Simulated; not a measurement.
**LiH (001) on Al(100): work function and capacitance**

How does LiH (001) on Al(100) act as a gate dielectric or work-function layer?

Program: an electronic-structure code. Level of theory: plane-wave DFT, PBE-D3(BJ), built-in PAW (set soft_1); PAW set soft_1, in the first sound run; inputs show where later runs differ. Results are calculated unless marked as measured.

**1. The starting structure**

The cell holds 4 atoms: 4 Al. Cell: a = 2.885 Å, b = 2.885 Å, c = 24.039 Å, α = 90.0°, β = 90.0°, γ = 90.0°. Vacuum lies along c.

**2. The bare metal**

The metal alone, strained to the film's lattice, gives the work function from which the change is counted. The dipole correction removes the false field that a one-sided slab makes across the periodic vacuum, so each face gets a flat vacuum level of its own.

input.yaml reads:

```yaml
crystal:
  lattice:
    - [2.88499567, 0.0, 0.0]
    - [0.0, 2.88499567, 0.0]
    - [0.0, 0.0, 24.0392383477]
  atoms:
    - { symbol: Al, position: [0.5, 0.5, 0.3743879016] }
    - { symbol: Al, position: [0.0, 0.0, 0.4581293005] }
    - { symbol: Al, position: [0.5, 0.5, 0.5418706995] }
    - { symbol: Al, position: [0.0, 0.0, 0.6256120984] }
kpoints:
  mp_grid: { grid: [12, 12, 1] }
hamiltonian:
  xc: pbe
  dispersion: d3bj
  pseudopotentials: { kind: paw, paw: { folder: soft_1 } }
scf:
  occupations: { method: fermi_dirac, width: 0.1 }
  convergence: { dr2_threshold: 1.0e-09 }
efield:
  axis: 3
  dipole_correction: true
  ramp_position: 0.97
  ramp_width: 0.06
relax:
  f_tol: 0.01
  max_steps: 90
  constraints: [{ sites: [0, 1] }]
output:
  write_potential: true
  write_density: true
  volumetric_format: npy
```

Command:

```
$ dft run input.yaml --threads 2 --pin off --max-ram 3072MiB --backend cpu --events-out ev --progress --plain --runs-dir out
```

Numbers of over 12 decimals in the logs are rounded to 6 here.

The log of the run:

```text
Engine: dft, aarch64-unknown-linux-gnu
Pseudopotentials: kind: paw
Pseudopotential: Al, paw, valence charge 3, recommended cutoff 420 eV (normal), soft_1/Al.paw
Functional definition: PBE
  parameter kappa = 0.804
  parameter beta = 0.066725
  exchange = pbe_x(kappa = kappa, mu = beta*pi^2/3)
  correlation = pbe_c(beta = beta)
Crystal: 4 atoms, lattice volume = 200.083 Å³
Basis set: ecut = 420 eV, 3901 PW (Γ), exchange–correlation on 40×40×324 points (8 copies of the dense FFT grid, shifted against one another)
Bands: 10, of which v1, the nominal top of the filled ones, is band 6 counted from 1 (5 counted from 0)
Symmetry: 8 space group operations
k-points: 28 of 144
Non-local potential: Al, projectors of the file, l = 0: 2, l = 1: 2, l = 2: 1
PAW form: soft (Blöchl's): semilocal exchange-correlation on the pseudo side does not see the compensation charge
PAW one-centre angular grid: Al, 110 points (default); XC on 64 Gauss nodes
Initial density: superposition of atomic densities (neutral atoms: chi_scale 0, normalization atom)
Initial wavefunctions: pseudopotential atomic-orbital guess
Functional: x = pbe(κ = 0.804, μ = 0.219515), c = pbe(β = 0.066725)
SCF iter   1: F=—  HF=-2150.600466 eV  |F-HF|=—  |Δ(HF+E_count)|=         —  Δρ=1.58e-2  dr2=4.20e0  ethr=3.10e-3  p=0.000 e·Å  D=5.47e-14 V/Å  ΔV_dip=-0.00 eV  dr2_dipole=5.78e-7  V_vac-E_F(+/−)=6.35/6.35 eV  ⟨swp⟩=9.5  Hψ=6043  notcnv=0  defer=6
efield: sawtooth ramp at fractional position 0.9700 (set: `efield.ramp_position`, or a place that a band, a saddle search or an elastic batch's reference lends), width 0.0600; the density the first Hamiltonian is built on has a dipole p = 0.000 e·Å; the dipole correction subtracts the counter field D = 5.47e-14 V/Å, which shifts the + side's vacuum level by -0.00 eV against the − side's; the planar-averaged density in the ramp window peaks in size at 1.3e-8 e/Å³
automatic band count: the SCF goes on with 14 bands, as 10 were too few: the levels above may hold too much charge
preconditioner: auto → LDOS  [metal: Δε(μ)=0.109 eV  Ē_g=8.043 eV  σ=0.100 eV  W_gap=0.26  n_scr=12 (ndim 8)  ℏωp=9.1 eV  f_vac=0.520  D(μ)=1.51/eV (n_scr^D=8)  β→1.0]
SCF iter   2: F=—  HF=-2150.024474 eV  |F-HF|=—  |Δ(HF+E_count)|=   5.76e-1  Δρ=7.25e-3  dr2=6.25e-1  ethr=3.10e-3  p=-0.000 e·Å  D=-3.36e-5 V/Å  ΔV_dip=0.00 eV  dr2_dipole=2.78e-7  V_vac-E_F(+/−)=3.98/3.98 eV  ⟨swp⟩=3.2  Hψ=948  notcnv=0  defer=30
SCF iter   3: F=—  HF=-2149.990571 eV  |F-HF|=—  |Δ(HF+E_count)|=   3.39e-2  Δρ=1.09e-3  dr2=1.55e-2  ethr=3.10e-3  p=-0.000 e·Å  D=-1.05e-5 V/Å  ΔV_dip=0.00 eV  dr2_dipole=5.13e-8  V_vac-E_F(+/−)=4.51/4.51 eV  ⟨swp⟩=2.6  Hψ=696  notcnv=0  defer=31
SCF iter   4: F=—  HF=-2149.989498 eV  |F-HF|=—  |Δ(HF+E_count)|=   1.07e-3  Δρ=2.16e-4  dr2=1.55e-4  ethr=1.29e-4  p=-0.000 e·Å  D=-9.31e-7 V/Å  ΔV_dip=0.00 eV  dr2_dipole=2.69e-9  V_vac-E_F(+/−)=4.33/4.33 eV  ⟨swp⟩=2.4  Hψ=639  notcnv=0  defer=30
SCF iter   5: F=—  HF=-2149.989571 eV  |F-HF|=—  |Δ(HF+E_count)|=   7.28e-5  Δρ=3.79e-5  dr2=5.52e-6  ethr=1.29e-6  p=0.000 e·Å  D=2.34e-7 V/Å  ΔV_dip=-0.00 eV  dr2_dipole=2.20e-9  V_vac-E_F(+/−)=4.31/4.31 eV  ⟨swp⟩=2.4  Hψ=634  notcnv=0  defer=30
SCF iter   6: F=—  HF=-2149.989582 eV  |F-HF|=—  |Δ(HF+E_count)|=   1.12e-5  Δρ=7.13e-6  dr2=3.82e-7  ethr=4.60e-8  p=-0.000 e·Å  D=-6.10e-7 V/Å  ΔV_dip=0.00 eV  dr2_dipole=7.37e-10  V_vac-E_F(+/−)=4.30/4.30 eV  ⟨swp⟩=2.4  Hψ=532  notcnv=0  defer=30
SCF iter   7: F=—  HF=-2149.989582 eV  |F-HF|=—  |Δ(HF+E_count)|=   1.06e-7  Δρ=1.63e-6  dr2=3.28e-8  ethr=3.18e-9  p=0.000 e·Å  D=5.06e-7 V/Å  ΔV_dip=-0.00 eV  dr2_dipole=5.69e-10  V_vac-E_F(+/−)=4.30/4.30 eV  ⟨swp⟩=2.3  Hψ=545  notcnv=0  defer=30
SCF iter   8: F=—  HF=-2149.989582 eV  |F-HF|=—  |Δ(HF+E_count)|=   3.03e-8  Δρ=3.88e-7  dr2=2.33e-9  ethr=2.74e-10  p=-0.000 e·Å  D=-4.26e-7 V/Å  ΔV_dip=0.00 eV  dr2_dipole=3.11e-10  V_vac-E_F(+/−)=4.30/4.30 eV  ⟨swp⟩=1.8  Hψ=456  notcnv=0  defer=30
SCF iter   9: F=-2149.989582 eV  HF=-2149.989582 eV  |F-HF|=8.53e-10  |Δ(HF+E_count)|=   1.73e-9  Δρ=1.39e-7  dr2=8.61e-11  ethr=8.33e-12  p=0.000 e·Å  D=4.07e-8 V/Å  ΔV_dip=-0.00 eV  dr2_dipole=8.71e-12  V_vac-E_F(+/−)=4.30/4.30 eV  ⟨swp⟩=8.0  Hψ=1711  notcnv=0
SCF 1 converged in 9 iterations: F = -2149.989582 eV  dr2 = 8.61e-11
  greatest PAW one-centre occupation: 0.477 electrons in one spin orbital (limit 2), on the Al atom at site 0 (counted from 0), in its partial waves of l = 0
relax step   1: F+E_penalty+E_count = -2149.98958240 eV  Δ(F+E_penalty+E_count) = +0.000e0 eV  max|allowed force component| = 1.519e-1 eV/Å  Δτ_max = 0.0000 Å  (9 SCF iters, accepted)
Bands: 14, of which v1, the nominal top of the filled ones, is band 6 counted from 1 (5 counted from 0)
Initial density: handed on by an earlier stage of this run
Initial wavefunctions: those handed on with the density
iter 1 solved again at ethr=4.17e-4 eV; its pass at ethr=3.10e-3 eV (dr2=5.00e-2 eV) is discarded
SCF iter   1: F=—  HF=-2149.999749 eV  |F-HF|=—  |Δ(HF+E_count)|=         —  Δρ=1.59e-3  dr2=5.10e-2  ethr=4.17e-4  p=0.000 e·Å  D=3.65e-8 V/Å  ΔV_dip=-0.00 eV  dr2_dipole=5.23e-3  V_vac-E_F(+/−)=4.32/4.32 eV  ⟨swp⟩=1.5  Hψ=2255  notcnv=0  defer=26
efield: sawtooth ramp at fractional position 0.9700 (set: `efield.ramp_position`, or a place that a band, a saddle search or an elastic batch's reference lends), width 0.0600; the density the first Hamiltonian is built on has a dipole p = 0.000 e·Å; the dipole correction subtracts the counter field D = 3.65e-8 V/Å, which shifts the + side's vacuum level by -0.00 eV against the − side's; the planar-averaged density in the ramp window peaks in size at 5.5e-8 e/Å³
preconditioner: auto → LDOS  [metal: Δε(μ)=0.240 eV  Ē_g=7.767 eV  σ=0.100 eV  W_gap=0.45  n_scr=12 (ndim 8)  ℏωp=9.1 eV  f_vac=0.543  D(μ)=1.53/eV (n_scr^D=8)  β→1.0]
SCF iter   2: F=—  HF=-2149.994220 eV  |F-HF|=—  |Δ(HF+E_count)|=   5.53e-3  Δρ=4.05e-4  dr2=1.05e-3  ethr=4.17e-4  p=0.001 e·Å  D=4.70e-4 V/Å  ΔV_dip=-0.01 eV  dr2_dipole=9.92e-6  V_vac-E_F(+/−)=4.29/4.31 eV  ⟨swp⟩=2.2  Hψ=469  notcnv=0  defer=26
SCF iter   3: F=—  HF=-2149.994174 eV  |F-HF|=—  |Δ(HF+E_count)|=   4.65e-5  Δρ=1.09e-4  dr2=1.50e-4  ethr=8.76e-6  p=-0.000 e·Å  D=-9.62e-5 V/Å  ΔV_dip=0.00 eV  dr2_dipole=6.53e-6  V_vac-E_F(+/−)=4.31/4.30 eV  ⟨swp⟩=2.3  Hψ=603  notcnv=0  defer=26
SCF iter   4: F=—  HF=-2149.994165 eV  |F-HF|=—  |Δ(HF+E_count)|=   9.08e-6  Δρ=2.56e-5  dr2=6.59e-6  ethr=1.25e-6  p=-0.000 e·Å  D=-7.20e-6 V/Å  ΔV_dip=0.00 eV  dr2_dipole=7.32e-7  V_vac-E_F(+/−)=4.31/4.31 eV  ⟨swp⟩=1.9  Hψ=458  notcnv=0  defer=26
SCF iter   5: F=—  HF=-2149.994168 eV  |F-HF|=—  |Δ(HF+E_count)|=   3.07e-6  Δρ=8.06e-6  dr2=3.45e-7  ethr=5.49e-8  p=-0.000 e·Å  D=-6.04e-5 V/Å  ΔV_dip=0.00 eV  dr2_dipole=4.59e-8  V_vac-E_F(+/−)=4.31/4.31 eV  ⟨swp⟩=2.4  Hψ=512  notcnv=0  defer=26
SCF iter   6: F=—  HF=-2149.994169 eV  |F-HF|=—  |Δ(HF+E_count)|=   4.95e-7  Δρ=2.50e-6  dr2=2.60e-8  ethr=2.88e-9  p=-0.000 e·Å  D=-8.05e-5 V/Å  ΔV_dip=0.00 eV  dr2_dipole=5.37e-10  V_vac-E_F(+/−)=4.31/4.31 eV  ⟨swp⟩=2.4  Hψ=548  notcnv=0  defer=26
SCF iter   7: F=—  HF=-2149.994169 eV  |F-HF|=—  |Δ(HF+E_count)|=   3.45e-8  Δρ=5.72e-7  dr2=1.54e-9  ethr=2.16e-10  p=-0.000 e·Å  D=-8.67e-5 V/Å  ΔV_dip=0.00 eV  dr2_dipole=2.82e-11  V_vac-E_F(+/−)=4.31/4.31 eV  ⟨swp⟩=2.6  Hψ=545  notcnv=0  defer=26
SCF iter   8: F=-2149.994169 eV  HF=-2149.994169 eV  |F-HF|=5.09e-10  |Δ(HF+E_count)|=   7.11e-9  Δρ=9.71e-8  dr2=1.71e-11  ethr=8.33e-12  p=-0.000 e·Å  D=-8.80e-5 V/Å  ΔV_dip=0.00 eV  dr2_dipole=2.77e-13  V_vac-E_F(+/−)=4.31/4.31 eV  ⟨swp⟩=8.0  Hψ=1754  notcnv=0
SCF 2 converged in 8 iterations: F = -2149.994169 eV  dr2 = 1.71e-11
  greatest PAW one-centre occupation: 0.478 electrons in one spin orbital (limit 2), on the Al atom at site 0 (counted from 0), in its partial waves of l = 0
relax step   2: F+E_penalty+E_count = -2149.99416855 eV  Δ(F+E_penalty+E_count) = -4.586e-3 eV  max|allowed force component| = 5.887e-2 eV/Å  Δτ_max = 0.0913 Å  (8 SCF iters, accepted)
SCF iter   1: F=—  HF=-2149.995532 eV  |F-HF|=—  |Δ(HF+E_count)|=         —  Δρ=4.33e-4  dr2=3.71e-3  ethr=3.26e-4  p=-0.000 e·Å  D=-8.80e-5 V/Å  ΔV_dip=0.00 eV  dr2_dipole=3.06e-4  V_vac-E_F(+/−)=4.31/4.30 eV  ⟨swp⟩=2.5  Hψ=1187  notcnv=0  defer=29
efield: sawtooth ramp at fractional position 0.9700 (set: `efield.ramp_position`, or a place that a band, a saddle search or an elastic batch's reference lends), width 0.0600; the density the first Hamiltonian is built on has a dipole p = -0.000 e·Å; the dipole correction subtracts the counter field D = -8.80e-5 V/Å, which shifts the + side's vacuum level by +0.00 eV against the − side's; the planar-averaged density in the ramp window peaks in size at 6.5e-8 e/Å³
preconditioner: auto → LDOS  [metal: Δε(μ)=0.220 eV  Ē_g=7.736 eV  σ=0.100 eV  W_gap=0.41  n_scr=12 (ndim 8)  ℏωp=9.1 eV  f_vac=0.540  D(μ)=1.59/eV (n_scr^D=8)  β→1.0]
SCF iter   2: F=—  HF=-2149.995120 eV  |F-HF|=—  |Δ(HF+E_count)|=   4.12e-4  Δρ=1.21e-4  dr2=1.67e-4  ethr=3.09e-5  p=-0.000 e·Å  D=-1.73e-4 V/Å  ΔV_dip=0.00 eV  dr2_dipole=2.10e-5  V_vac-E_F(+/−)=4.31/4.31 eV  ⟨swp⟩=1.6  Hψ=669  notcnv=0  defer=29
SCF iter   3: F=—  HF=-2149.995103 eV  |F-HF|=—  |Δ(HF+E_count)|=   1.70e-5  Δρ=3.97e-5  dr2=2.50e-5  ethr=1.39e-6  p=-0.000 e·Å  D=-3.67e-5 V/Å  ΔV_dip=0.00 eV  dr2_dipole=1.96e-6  V_vac-E_F(+/−)=4.31/4.31 eV  ⟨swp⟩=2.1  Hψ=581  notcnv=0  defer=29
SCF iter   4: F=—  HF=-2149.995095 eV  |F-HF|=—  |Δ(HF+E_count)|=   7.67e-6  Δρ=7.95e-6  dr2=6.95e-7  ethr=2.09e-7  p=-0.000 e·Å  D=-6.62e-5 V/Å  ΔV_dip=0.00 eV  dr2_dipole=7.44e-8  V_vac-E_F(+/−)=4.31/4.31 eV  ⟨swp⟩=1.4  Hψ=413  notcnv=0  defer=29
SCF iter   5: F=—  HF=-2149.995095 eV  |F-HF|=—  |Δ(HF+E_count)|=   9.57e-8  Δρ=2.56e-6  dr2=2.27e-8  ethr=5.79e-9  p=-0.000 e·Å  D=-5.14e-5 V/Å  ΔV_dip=0.00 eV  dr2_dipole=1.28e-9  V_vac-E_F(+/−)=4.31/4.31 eV  ⟨swp⟩=2.6  Hψ=554  notcnv=0  defer=29
SCF iter   6: F=—  HF=-2149.995095 eV  |F-HF|=—  |Δ(HF+E_count)|=   3.88e-8  Δρ=8.69e-7  dr2=4.15e-9  ethr=1.89e-10  p=-0.000 e·Å  D=-4.27e-5 V/Å  ΔV_dip=0.00 eV  dr2_dipole=9.65e-11  V_vac-E_F(+/−)=4.31/4.31 eV  ⟨swp⟩=2.8  Hψ=552  notcnv=0  defer=29
SCF iter   7: F=-2149.995095 eV  HF=-2149.995095 eV  |F-HF|=1.19e-9  |Δ(HF+E_count)|=   7.44e-9  Δρ=1.91e-7  dr2=1.65e-10  ethr=8.33e-12  p=-0.000 e·Å  D=-3.97e-5 V/Å  ΔV_dip=0.00 eV  dr2_dipole=1.67e-11  V_vac-E_F(+/−)=4.31/4.31 eV  ⟨swp⟩=8.1  Hψ=1770  notcnv=0
SCF 3 converged in 7 iterations: F = -2149.995095 eV  dr2 = 1.65e-10
relax step   3: F+E_penalty+E_count = -2149.99509513 eV  Δ(F+E_penalty+E_count) = -9.266e-4 eV  max|allowed force component| = 4.169e-3 eV/Å  Δτ_max = 0.0263 Å  (7 SCF iters, accepted)
NSCF: frozen V_eff on 28 k-points
the band table was solved once a step of the walk had ended and its energy, with any forces and stress, was formed, with the checks that follow a solve (4151 applications of the Hamiltonian). They found nothing against the state; the energy, forces and stress were not computed again (output.eigenvalues in the input reference)
WARN: The output density's exchange-correlation potential varies sharply where the density is thin. Do not read a vacuum level from v_tot or v_xc, or from such a field of the output density. On a cell that repeats whose density bears no net charge and no dipole along the vacuum's axis use v_es (v_loc + v_h of the components); under efield.dipole_correction with no amplitude use v_es + v_field, which holds any externa [...]
SCF converged after 7 iterations
Free energy (F): -2149.995095 eV
Harris-Foulkes:  -2149.995095 eV  (|F-HF|=1.19e-9)
Internal energy: -2149.942868 eV  (E = F + TS)
E sigma→0 (E₀):  -2149.968982 eV
Entropy (-TS):   -0.052227 eV (-13.057 meV/atom)
Fermi energy:    -0.197768 eV
Dipole field:    D = -0.000034 V/Å  (p = -0.000038 e·Å, saw-weighted, corrected)
Work function:   Φ+ = 4.3062 eV   Φ− = 4.3054 eV
Levels:          The Fermi level and band energies are counted from a zero that moves with the ramp; work functions are not
--- Per-component energies (eV) ---
  E_band       = -51.322189
  E_kinetic    = 84.741107
  E_local      = -2760.847004  (includes V_loc(G=0)·N_el)
  E_nonlocal   = 40.492341
  E_hartree    = 1355.316232
  E_xc         = -147.629450
  E_vxc        = -112.461863  (∫ρ·V_xc dr)
  E_paw        = -1877.454396  (= ΣΔE_a)
  E_vpaw       = -13.879040  (= ΣTr[D̂ρ^β])
  E_aug_tail   = -0.000008  (compensation charges beyond the density's cutoff)
  E_efield     = 0.000000  (sawtooth field / dipole correction)
  E_vefield    = -0.000013  (∫n·V_field dr)
  E_ewald      = 1156.392659
  E_disp       = -0.954349  (pairwise vdW)
  E_smearing   = -0.052227  (= −TS)
  E_closure    = -0.000000  (closes the sum)
  Σ components = -2149.995095   (vs F -2149.995095, Δ=0.00e0)
--- Forces (eV/Å), atoms counted from 1 ---
  atom   1  Al     0.00000000     0.00000000     0.00660277
  atom   2  Al    -0.00000000     0.00000000    -0.01110687
  atom   3  Al     0.00000000     0.00000000     0.00416874
  atom   4  Al    -0.00000000     0.00000000     0.00033525
  max |Σ_I F_I| component: 1.22e-7 eV/Å
--- Band table (eV; the first three rows and the last of 28) ---
  k-point 0: bands = [... 2 lower, -7.2278, -4.3328, -2.0127, 1.4662, 3.3092, 4.1369, 4.3592, 5.2649, ... 4 higher]
  k-point 1: bands = [... 2 lower, -7.1071, -4.2130, -1.8988, 1.5734, 3.2197, 3.4296, 4.2637, 4.4627, ... 4 higher]
  k-point 2: bands = [... 2 lower, -6.7457, -3.8548, -1.5584, 0.8996, 1.9880, 2.3182, 3.8058, 4.3384, ... 4 higher]
  k-point 27: bands = [... 2 lower, -1.5359, -1.5332, -1.4423, -1.4423, -0.0147, -0.0125, 0.5504, 0.5504, ... 4 higher]
--- Relaxed structure (3 steps of the walk, 3 accepted, 0 SCFs on fresh bases) ---
  F+E_penalty+E_count = -2149.99509513 eV   max|allowed force component| = 4.169e-3 eV/Å
  atoms:
    - { symbol: Al, position: [0.5, 0.5, 0.374388] }
    - { symbol: Al, position: [0.0, 0.0, 0.458129] }
    - { symbol: Al, position: [0.5, 0.5, 0.539296] }
    - { symbol: Al, position: [0, 0.0, 0.622907] }
```

Run time: 22 s. Hardware: 2 threads of Arm Neoverse N1, shared host; peak memory 0.37 GiB; 41 s of CPU time.

Step by step:

| step | energy less that of the first step (eV) | largest force component (eV/Å) |
| --- | --- | --- |
| 1 | 0.0000 | 0.1519 |
| 2 | -0.0046 | 0.0589 |
| 3 | -0.0055 | 0.0042 |

The run keeps the 8 symmetry operations that it works with, so distortions that break them were not tested.

The atoms that moved most (Å):

| atom | dx | dy | dz | length |
| --- | --- | --- | --- | --- |
| Al4 | 0.000 | 0.000 | -0.065 | 0.065 |
| Al3 | 0.000 | 0.000 | -0.062 | 0.062 |

Final coordinates:

```cif
data_structure
_symmetry_space_group_name_H-M 'P 1'
_symmetry_Int_Tables_number 1
_cell_length_a 2.8850
_cell_length_b 2.8850
_cell_length_c 24.0392
_cell_angle_alpha 90.000
_cell_angle_beta 90.000
_cell_angle_gamma 90.000
_cell_volume 200.08
loop_
_atom_site_label
_atom_site_type_symbol
_atom_site_fract_x
_atom_site_fract_y
_atom_site_fract_z
_atom_site_occupancy
Al1 Al 0.50000 0.50000 0.37439 1
Al2 Al 0.00000 0.00000 0.45813 1
Al3 Al 0.50000 0.50000 0.53930 1
Al4 Al 0.00000 0.00000 0.62291 1
```

Numbers from this step:

```
energy at zero smearing   : -2149.9690 eV
work function, upper face : 4.306 eV
dipole along the normal   : -3.79e-5 e·Å
```

Running mean over 2.013 and then 2.04 Å of the planar mean; the ramp of the sawtooth is left out. Table of electron's electrostatic potential energy less the Fermi level by z:

| z (Å) | electron's electrostatic potential energy less the Fermi level (eV) |
| --- | --- |
| 3.0 | 4.31 |
| 3.5 | 4.31 |
| 4.0 | 4.30 |
| 4.5 | 4.30 |
| 5.0 | 4.29 |
| 5.5 | 4.26 |
| 6.0 | 4.14 |
| 6.5 | 3.76 |
| 7.0 | 2.90 |
| 7.5 | 1.54 |
| 8.0 | -0.177 |
| 8.5 | -1.83 |
| 9.0 | -3.04 |
| 9.5 | -3.75 |
| 10.0 | -4.01 |
| 10.5 | -4.09 |
| 11.0 | -4.15 |
| 11.5 | -4.19 |
| 12.0 | -4.21 |
| 12.5 | -4.19 |
| 13.0 | -4.15 |
| 13.5 | -4.10 |
| 14.0 | -4.01 |
| 14.5 | -3.73 |
| 15.0 | -3.00 |
| 15.5 | -1.76 |
| 16.0 | -0.0852 |
| 16.5 | 1.62 |
| 17.0 | 2.95 |
| 17.5 | 3.79 |
| 18.0 | 4.15 |
| 18.5 | 4.26 |
| 19.0 | 4.29 |
| 19.5 | 4.30 |
| 20.0 | 4.31 |
| 20.5 | 4.31 |
| 21.0 | 4.31 |

The relaxation took 3 steps and lowered the energy by 0.0055 eV; the largest force on the free atoms ends at 0.0042 eV/Å.

The work function of the upper face is 4.31 eV.

(Part 1 of 4 ends here.)

[Logs are printed without paths, hosts, clocks, repeated set-up lines and the standing remarks that a program may print on its own settings, such as how far it seeks lower states.]

[Hosts, paths, dates, database ids (printed as entryN), source tags and the programs' standing remarks are cut or masked in the printed files.]

[Maps of the electrostatic potential energy from the program leave out the sawtooth potential of an applied field or a dipole correction, so their vacuum need not be flat; planar profiles and work functions include it.]
